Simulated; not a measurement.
Entries from a set of simulations; values are calculated unless marked as measured.

**linear Cu chain under tension and compression**

The cell holds 1 atom: 1 Cu. Cell: a = 7.500 Å, b = 7.500 Å, c = 2.303 Å, α = 90.0°, β = 90.0°, γ = 90.0°. Vacuum lies along a and b. The structure's axis is c.

```xyz
1
Lattice="7.5000 0.0000 0.0000 0.0000 7.5000 0.0000 0.0000 0.0000 2.3025" Properties=species:S:1:pos:R:3
Cu    3.7500    3.7500    0.0000
```

| Quantity | Value |
| --- | --- |
| method | DFT PBE, plane waves, PAW; relaxation of a chain's period (and 2 further levels or steps) |
| program | unnamed code |
| settings of one run | cutoff 420 eV, 1×1×33 k-mesh, Fermi-Dirac occupations, smearing width 0.05 eV, collinear spin, starting moments 0.5 μB |
| cost | 11 runs, 2.3 min in all on 4 threads of Intel Xeon 6975P-C (Granite Rapids), shared host (the runs of this entry) |
| notes | Values taken over the cell’s volume include its vacuum. The program’s warnings: seeded moment not kept. The lead’s cell of one atom keeps the chain straight and evenly spaced; a zigzag or dimerised form may lie lower. |
| relaxed cell length | 2.303 Å |
| conductance at period × 0.88 | 1.38 G₀ |
| conductance at period × 1.0 | 1.10 G₀ |
| conductance at period × 1.13 | 1.02 G₀ |
| conductance at period × 1.3 | 1.00 G₀ |
| absolute moment at period × 0.88 | 0.0449 μB |
| absolute moment at period × 1.0 | 0 μB |
| absolute moment at period × 1.3 | 0 μB |

Transport is coherent and elastic here: the atoms are frozen, so scattering by vibrations plays no part. One term of the program's error estimate for a conductance, of a junction or of the perfect wire, reaches 35 % in this session.

**Stretching the linear K chain**

The cell holds 1 atom: 1 K. Cell: a = 7.500 Å, b = 7.500 Å, c = 4.252 Å, α = 90.0°, β = 90.0°, γ = 90.0°. Vacuum lies along a and b. The structure's axis is c.

| Item | Value |
| --- | --- |
| method | DFT PBEsol, plane waves, PAW; relaxation of a chain's period (and 2 further levels or steps) |
| program | unnamed code |
| settings of one run | cutoff 420 eV, 1×1×22 k-mesh, Fermi-Dirac occupations, smearing width 0.05 eV, collinear spin, starting moments 0.5 μB |
| cost | 11 runs, 4.1 min in all on 4 threads of Intel Xeon 6975P-C (Granite Rapids), shared host (the runs of this entry) |
| notes | Values taken over the cell’s volume include its vacuum. The program’s warnings: filled band counts differ across k points and seeded moment not kept. The lead’s cell of one atom keeps the chain straight and evenly spaced; a zigzag or dimerised form may lie lower. |
| relaxed cell length | 4.252 Å |
| conductance at period × 0.88 | 1.000 G₀ |
| conductance at period × 1.0 | 1.000 G₀ |
| conductance at period × 1.13 | 1.000 G₀ |
| conductance at period × 1.3 | 1.000 G₀ |
| absolute moment at period × 0.88 | 0 μB |
| absolute moment at period × 1.0 | 0 μB |
| absolute moment at period × 1.3 | 0 μB |

No moment survives at any length. Transport is coherent and elastic here: the atoms are frozen, so scattering by vibrations plays no part.

[Logs are printed without paths, hosts, clocks, repeated set-up lines and the standing remarks that a program may print on its own settings, such as how far it seeks lower states.]

[Hosts, paths, dates, database ids (printed as entryN), source tags and the programs' standing remarks are cut or masked in the printed files.]
